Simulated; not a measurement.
**LaScMo2N6: complex band structure**

Wanted: the relaxed cell of LaScMo2N6, its band edges and its decay constants. It is built by putting Sc for part of the La in the LaMoN3 structure of space group R3c, with the volume rescaled by atomic radii. The parent structure comes from the Materials Project.

Calculated with an electronic-structure code; PBE DFT, plane waves, PAW files, in the first sound run; inputs show where later runs differ.

This is a report of a sequence of runs, with most program output left out.

The structure was built from a prototype and need not be the compound's stable phase.

## (1) The starting structure

The structure is trigonal, space group R3 (No. 146). Conventional cell: a = 5.595 Å, b = 5.595 Å, c = 13.752 Å, α = 90.00°, β = 90.00°, γ = 120.00°. La has 12 N at 2.49 to 3.14 Å nearest. Nearest to Sc lie 12 N at 2.49 to 3.14 Å. Nearest to Mo lie 6 N at 1.83 to 2.22 Å. Nearest to N lie 2 Mo at 1.83 to 2.22 Å and 2 Sc at 2.49 to 3.14 Å and 2 La at 2.57 to 3.09 Å. N has 2 Mo at 1.83 to 2.22 Å and 2 La at 2.49 to 3.14 Å and 2 Sc at 2.57 to 3.09 Å nearest. It derives from LaMoN3. Sc for part of the La in the LaMoN3 structure of space group R3c. Farther neighbours and most contacts between anions are not listed.

As a file:

```xyz
10
Lattice="2.7974 1.6151 4.5840 -2.7974 1.6151 4.5840 0.0000 -3.2301 4.5840" Properties=species:S:1:pos:R:3 pbc="T T T"
La    0.0000    0.0000    3.5798
Sc    0.0000    0.0000   10.4559
Mo    0.0000    0.0000    7.0354
Mo    0.0000    0.0000    0.1594
N     1.2386    1.0920    5.5458
N     0.3265   -1.6186    5.5458
N    -1.5650    0.5266    5.5458
N    -1.2324   -1.0885    7.8378
N    -0.3265    1.6115    7.8378
N     1.5588   -0.5230    7.8378
```

## (2) Cell and atoms at rest

The substituted atoms don't fit the parent's cell, so cell and atoms relax together. A small smearing keeps the run stable in case the gap closes on the way.

input.yaml reads:

```yaml
crystal:
  lattice:
    - [2.7973645363, 1.615059168, 4.5840301549]
    - [-2.7973645363, 1.615059168, 4.5840301549]
    - [0.0, -3.2301183361, 4.5840301549]
  atoms:
    - { symbol: La, position: [0.26031, 0.26031, 0.26031] }
    - { symbol: Sc, position: [0.76031, 0.76031, 0.76031] }
    - { symbol: Mo, position: [0.51159, 0.51159, 0.51159] }
    - { symbol: Mo, position: [0.01159, 0.01159, 0.01159] }
    - { symbol: "N", position: [0.73734, 0.29458, 0.17788] }
    - { symbol: "N", position: [0.29458, 0.17788, 0.73734] }
    - { symbol: "N", position: [0.17788, 0.73734, 0.29458] }
    - { symbol: "N", position: [0.23734, 0.67788, 0.79458] }
    - { symbol: "N", position: [0.67788, 0.79458, 0.23734] }
    - { symbol: "N", position: [0.79458, 0.23734, 0.67788] }
kpoints:
  mp_grid: { grid: [6, 6, 6] }
scf:
  occupations: { method: gaussian, width: 0.03 }
hamiltonian:
  xc: pbe
output:
  forces: true
  stress: true
relax:
  f_tol: 0.02
  max_steps: 60
  cell: {}
```

Run with:

```bash
dft run input.yaml --threads 2 --pin off --max-ram 4096MiB --backend cpu --events-out ev --progress --plain --runs-dir out
```

Run time: 2.5 min. Hardware: 2 threads of Arm Neoverse V2, shared host; peak memory 0.54 GiB.

The steps of the relaxation:

```
step  energy less that of the first step (eV)  largest force component (eV/Å)  pressure (GPa)  volume (Å³)
   1                                   0.0000                          1.5666            3.72       124.26
   2                                  -0.9763                          0.8138           -0.63       124.79
   3                                  -1.1612                          0.9439            2.19       123.62
   4                                  -1.2001                          0.3119           -1.21       125.87
   5                                  -1.2090                          0.2501           -0.19       125.35
   6                                  -1.2119                          0.0777            0.18       125.36
   7                                  -1.2119                          0.0613            0.03       125.67
   8                                  -1.2119                          0.0145           -0.01       125.76
  9*                                  -1.2186                          0.0147            0.07       125.76
  10                                  -1.2185                          0.0142            0.06       125.85
  11                                  -1.2183                          0.0220           -0.08       125.93
  12                                  -1.2185                          0.0014            0.00       125.88
 13*                                  -1.2189                          0.0014            0.00       125.88
```

Relaxation steps marked * repeat the geometry before them on a plane-wave basis chosen anew for their cell, so energy and pressure can jump there. Relaxation step 11 was tried and not accepted.

Forces are held to the 3 operations that the run works with; a distortion that breaks them can't arise in this run.

```
conventional cell, symmetrised  before   after  change
                         a (Å)   5.595   5.536  -1.1 %
                         b (Å)   5.595   5.536  -1.1 %
                         c (Å)  13.752  14.230  +3.5 %
              volume (Å³/atom)   12.43   12.59  +1.3 %
```

The atoms that moved most (Å, as changes of fractional coordinates times the final cell):

```
atom      dx      dy      dz  length
 Sc2   0.000   0.000   0.363   0.363
  N5  -0.134   0.283  -0.028   0.314
  N6   0.312  -0.026  -0.028   0.314
  N7  -0.178  -0.257  -0.028   0.314
  N9   0.002   0.035  -0.078   0.085
  N8  -0.032  -0.016  -0.078   0.085
 N10   0.030  -0.019  -0.078   0.085
 Mo3   0.000   0.000  -0.071   0.071
```

The relaxed structure:

```
La Sc Mo N
1.0
     2.76791    1.59805    4.74326
    -2.76791    1.59805    4.74326
     0.00000   -3.19611    4.74326
La Sc Mo N
1 1 2 6
Direct
  0.26037 0.26037 0.26037
  0.78584 0.78584 0.78584
  0.50657 0.50657 0.50657
  0.01325 0.01325 0.01325
  0.74076 0.34624 0.11691
  0.34624 0.11691 0.74076
  0.11691 0.74076 0.34624
  0.22449 0.67641 0.79256
  0.67641 0.79256 0.22449
  0.79256 0.22449 0.67641
```

This step gave:

```yaml
free_energy: -20610.0901 eV
fermi_energy: 12.83 eV
pressure: 0.001803 GPa
```

The largest force component on a free atom ends at 0.0014 eV/Å.

## (3) The bulk crystal and its band edges

The energy window and the wavevectors of the next steps follow from the band edges, so these are searched first, off the mesh as well.

input.yaml reads:

```yaml
crystal:
  lattice:
    - [2.7679115472, 1.5980544769, 4.7432618428]
    - [-2.7679115472, 1.5980544769, 4.7432618428]
    - [0.0, -3.1961089538, 4.7432618428]
  atoms:
    - { symbol: La, position: [0.2603728668, 0.2603728668, 0.2603728668] }
    - { symbol: Sc, position: [0.7858412012, 0.7858412012, 0.7858412012] }
    - { symbol: Mo, position: [0.5065730534, 0.5065730534, 0.5065730534] }
    - { symbol: Mo, position: [0.0132457999, 0.0132457999, 0.0132457999] }
    - { symbol: "N", position: [0.7407559853, 0.3462449685, 0.1169075915] }
    - { symbol: "N", position: [0.3462449685, 0.1169075915, 0.7407559853] }
    - { symbol: "N", position: [0.1169075915, 0.7407559853, 0.3462449685] }
    - { symbol: "N", position: [0.2244912414, 0.6764116717, 0.7925556203] }
    - { symbol: "N", position: [0.6764116717, 0.7925556203, 0.2244912414] }
    - { symbol: "N", position: [0.7925556203, 0.2244912414, 0.6764116717] }
kpoints:
  mp_grid: { grid: [6, 6, 6] }
  band_path: { path: [VBM, CBM], npoints: 30 }
scf:
  occupations: { method: fixed }
hamiltonian:
  xc: pbe
output:
  eigenvalues: true
  write_potential: true
  write_density: true
  volumetric_format: npy
```

Run time: 1.8 min. Hardware: 2 threads; peak memory 0.49 GiB; 3.5 min of CPU time.

This step gave:

| Item | Value |
| --- | --- |
| Fermi energy | 12.23 eV |
| gap on the k-mesh | 1.205 eV |
| gap on path | 1.205 eV, by band count; negative where bands overlap |
| direct gap on path | 1.517 eV |
| edge places on path | 0, 0.6915 1/A along the path |

Electronic bands along the path, in eV, zero at the Fermi level (highest filled level under fixed occupations); v1 is the highest filled band, c1 the lowest empty one:

```
  point     v4     v3     v2     v1    c1    c2    c3    c4
    VBM  -1.40  -0.72  -0.47   0.00  1.85  2.18  2.44  2.94
halfway  -1.09  -0.89  -0.46  -0.17  1.53  1.76  2.14  2.59
    CBM  -0.90  -0.68  -0.48  -0.31  1.20  1.53  2.28  2.47
```

The searched edges give 1.20 eV, as on the mesh.

## (4) Decaying states in the gap

This step: PBE DFT, plane waves, PAW files; complex bands by layer matching along the plane's normal.

The same crystal is laid in a cell whose first two vectors span the (101) plane (indices of the standard conventional cell, whose axes can be ordered otherwise than in the bulk input). At fixed energy and wavevector in the plane the solver finds all kz, real and complex. A few wavevectors are listed, (0, 0), (0, -0.5) and (-0.5, 0) in units of the plane's reciprocal vectors; the slowest state needn't be among them.

input.yaml reads:

```yaml
crystal:
  lattice:
    - [5.719584369, 0.0, 0.0]
    - [2.678982891, 4.844418232, 0.0]
    - [2.678982891, 1.681464925, 4.543243743]
  atoms:
    - { symbol: La, position: [0.7811186004, 0.7396271332, 0.7396271332] }
    - { symbol: Sc, position: [0.3575236036, 0.2141587988, 0.2141587988] }
    - { symbol: Mo, position: [0.5197191602, 0.4934269466, 0.4934269466] }
    - { symbol: Mo, position: [0.0397373997, 0.9867542001, 0.9867542001] }
    - { symbol: "N", position: [0.2039085453, 0.6537550315, 0.8830924085] }
    - { symbol: "N", position: [0.2039085453, 0.8830924085, 0.2592440147] }
    - { symbol: "N", position: [0.2039085453, 0.2592440147, 0.6537550315] }
    - { symbol: "N", position: [0.6934585334, 0.3235883283, 0.2074443797] }
    - { symbol: "N", position: [0.6934585334, 0.2074443797, 0.7755087586] }
    - { symbol: "N", position: [0.6934585334, 0.7755087586, 0.3235883283] }
kpoints:
  mp_grid: { grid: [6, 6, 6] }
scf:
  occupations: { method: fixed }
hamiltonian:
  xc: pbe
output:
  eigenvalues: true
  transmission:
    leads: [[0, 0]]
    kpoints: [[0.0, 0.0], [0.0, -0.5], [-0.5, 0.0]]
    e_range: [-1.0, 2.2]
    de: 0.05
```

The job ended after 2.2 min (2 threads; peak memory 0.94 GiB).

This step gave:

- level to which the leads are filled: 0.6024 eV from the Fermi level
- decay constant at the filling level, zone centre: 0.3097 Å⁻¹
- decay constant at the filling level, slowest listed point: 0.2507 Å⁻¹

K parallel (0, 0); values up to 1.5 1/Å, a degenerate pair printed once or twice; energies at which all values exceed this have no row. The Im kz of the slowest decaying states by energy, zero at the highest filled level on the SCF mesh:

```
energy (eV)  decay 1 (Å⁻¹)  decay 2 (Å⁻¹)  decay 3 (Å⁻¹)  decay 4 (Å⁻¹)
      -1.00          0.108          0.230          0.233          0.364
      -0.85          0.143          0.229          0.232          0.338
      -0.75         0.0823          0.142          0.223          0.223
      -0.60          0.142          0.174          0.230          0.254
      -0.50         0.0568          0.278          0.298          0.304
      -0.35         0.0500         0.0724          0.239          0.340
      -0.25          0.200          0.242          0.357          0.374
      -0.10          0.108          0.262          0.296          0.370
       0.00          0.173          0.274          0.342          0.372
       0.15          0.231          0.289          0.365          0.380
       0.30          0.274          0.299          0.351          0.404
       0.40          0.300          0.304          0.342          0.417
       0.55          0.309          0.328          0.341          0.433
       0.65          0.310          0.317          0.377          0.441
       0.80          0.292          0.309          0.368          0.426
       0.90          0.262          0.306          0.316          0.417
       1.05          0.188          0.274          0.299          0.413
       1.20         0.0326          0.235          0.287          0.418
       1.30          0.202          0.275          0.426          0.473
       1.45          0.123          0.249          0.417          0.432
       1.55          0.222          0.392          0.399          0.500
       1.70          0.133          0.293          0.359          0.363
       1.80          0.138          0.337          0.459          0.500
       1.95          0.107          0.186          0.302          0.494
       2.05          0.101          0.200          0.276          0.487
       2.20          0.201          0.237          0.477          0.513
```

K parallel (0, -0.5); values up to 1.5 1/Å, a degenerate pair printed once or twice; energies at which all values exceed this have no row. Table of Im kz of the slowest decaying states by energy, zero at the highest filled level on the SCF mesh:

```
energy (eV)  decay 1 (Å⁻¹)  decay 2 (Å⁻¹)  decay 3 (Å⁻¹)  decay 4 (Å⁻¹)
      -1.00          0.107          0.182          0.327          0.400
      -0.85         0.0936          0.143          0.160          0.303
      -0.70         0.0985          0.115          0.157          0.245
      -0.50          0.121          0.141          0.270          0.272
      -0.35         0.0644         0.0696          0.202          0.287
      -0.20         0.0871          0.259          0.296          0.334
      -0.05          0.166          0.294          0.299          0.352
       0.00         0.0176          0.180          0.300          0.303
       0.10          0.171          0.203          0.303          0.318
       0.30          0.232          0.267          0.306          0.339
       0.45          0.244          0.305          0.307          0.350
       0.60          0.251          0.301          0.334          0.357
       0.75          0.251          0.293          0.353          0.360
       0.90          0.244          0.279          0.358          0.367
       1.10          0.211          0.252          0.347          0.374
       1.25          0.232          0.267          0.309          0.361
       1.40          0.202          0.328          0.348          0.379
       1.55          0.179          0.344          0.350          0.372
       1.70          0.248          0.345          0.350          0.362
       1.90         0.0791          0.275          0.330          0.338
       2.05          0.137          0.292          0.310          0.312
       2.20         0.0622          0.234          0.279          0.294
```

K parallel (0, -0.5). Re kz of states that move upwards against energy, zero at the highest filled level on the SCF mesh:

```
energy (eV)  channel 1 (Å⁻¹)  channel 2 (Å⁻¹)  channel 3 (Å⁻¹)
      -1.00            0.104            0.173                -
      -0.90                -                -                -
      -0.85                -                -                -
      -0.75                -                -                -
      -0.65           -0.114            0.419                -
      -0.55                -                -                -
      -0.50            0.131            0.435                -
      -0.40                -                -                -
      -0.30            0.288                -                -
      -0.20            0.643                -                -
      -0.15            0.690                -                -
      -0.05           -0.582                -                -
       0.00                -                -                -
       0.05                -                -                -
       0.10                -                -                -
       0.20                -                -                -
       0.30                -                -                -
       0.40                -                -                -
       0.45                -                -                -
       0.55                -                -                -
       0.65                -                -                -
       0.75                -                -                -
       0.80                -                -                -
       0.90                -                -                -
       1.00                -                -                -
       1.10                -                -                -
       1.15                -                -                -
       1.25            0.457                -                -
       1.35            0.574                -                -
       1.40            0.611                -                -
       1.50            0.673                -                -
       1.60           -0.655            0.462                -
       1.70           -0.600            0.537                -
       1.75           -0.569            0.565                -
       1.85            0.616                -                -
       1.95            0.664                -                -
       2.05           -0.672                -                -
       2.10           -0.646                -                -
       2.20                -                -                -
```

K parallel (-0.5, 0); values up to 1.5 1/Å, a degenerate pair printed once or twice; energies at which all values exceed this have no row. Table of Im kz of the slowest decaying states by energy, zero at the highest filled level on the SCF mesh:

```
energy (eV)  decay 1 (Å⁻¹)  decay 2 (Å⁻¹)  decay 3 (Å⁻¹)  decay 4 (Å⁻¹)
     -1.000         0.0590          0.141          0.190          0.354
     -0.800         0.0415          0.151          0.373          0.419
     -0.600         0.0648          0.140          0.160          0.185
     -0.400         0.0961          0.138          0.247          0.259
     -0.200          0.198          0.213          0.300          0.306
      0.000         0.0149          0.244          0.248          0.337
      0.200          0.204          0.270          0.273          0.365
      0.400          0.271          0.282          0.293          0.375
      0.600          0.302          0.306          0.367          0.401
      0.800          0.308          0.315          0.331          0.357
      1.000          0.306          0.318          0.346          0.355
      1.200          0.298          0.318          0.331          0.374
      1.400          0.279          0.310          0.312          0.392
      1.600          0.240          0.277          0.299          0.412
      1.800          0.130          0.215          0.275          0.401
      2.000          0.140          0.229          0.357          0.377
      2.200         0.0221         0.0838          0.276          0.321
```

At the listed wavevectors the last open channel is at -0.05 eV and the next at +1.25 eV on the grid. At +0.60 eV, the grid energy nearest the filling level (the middle of the gap on the SCF mesh), the slowest state at the listed wavevectors decays with κ = 0.251 Å⁻¹, its amplitude falling by e over 4.0 Å. Through 1 nm of this crystal that state's transmission falls by exp(−2 × 0.251 Å⁻¹ × 10 Å) = 0.0066.

## (5) Decay over the two-dimensional zone

The listed points could miss the slowest state, so one energy near mid-gap is solved on a mesh of 10×10.

input.yaml, as its differences from that of step 4:

```diff
@@ -24,6 +24,2 @@
   eigenvalues: true
-  transmission:
-    leads: [[0, 0]]
-    kpoints: [[0.0, 0.0], [0.0, -0.5], [-0.5, 0.0]]
-    e_range: [-1.0, 2.2]
-    de: 0.05
+  transmission: { leads: [[0, 0]], kmesh: [10, 10], e_range: [0.6, 0.61], de: 0.05 }
```

Elapsed: 1.9 min, on 2 threads; peak memory 0.86 GiB.

This step gave:

- least decay constant on the mesh: 0.2309 Å⁻¹

Slowest decay constant (1/Å; 0 where a channel is open) over k1 and k2. At 0.6000 eV from the Fermi level.

Values, 10 rows by 10 columns:
```
0.242 0.245 0.240 0.234 0.234 0.258 0.274 0.251 0.245 0.244
0.241 0.250 0.242 0.233 0.241 0.261 0.270 0.267 0.268 0.246
0.245 0.263 0.256 0.253 0.261 0.281 0.288 0.280 0.275 0.265
0.270 0.287 0.266 0.256 0.283 0.315 0.290 0.275 0.266 0.266
0.302 0.287 0.262 0.276 0.285 0.310 0.285 0.276 0.262 0.287
0.270 0.266 0.266 0.275 0.290 0.315 0.283 0.256 0.266 0.287
0.245 0.265 0.275 0.280 0.288 0.281 0.261 0.253 0.256 0.263
0.241 0.246 0.268 0.267 0.270 0.261 0.241 0.233 0.242 0.250
0.242 0.244 0.245 0.251 0.274 0.258 0.234 0.234 0.240 0.245
0.231 0.235 0.239 0.235 0.250 0.251 0.250 0.235 0.239 0.235
```
Columns: k1 (b1) from -0.5 to 0.4; rows upwards: k2 (b2) from -0.5 to 0.4.

The least value on the mesh is 0.231 Å⁻¹ at +0.60 eV. At that energy the listed points give about 0.251 Å⁻¹ by interpolation, so they missed the slowest state.

[end of part 1 of 2]

[Logs are printed without paths, hosts, clocks, repeated set-up lines and the standing remarks that a program may print on its own settings, such as how far it seeks lower states.]

[Hosts, paths, dates, database ids (printed as entryN), source tags and the programs' standing remarks are cut or masked in the printed files.]
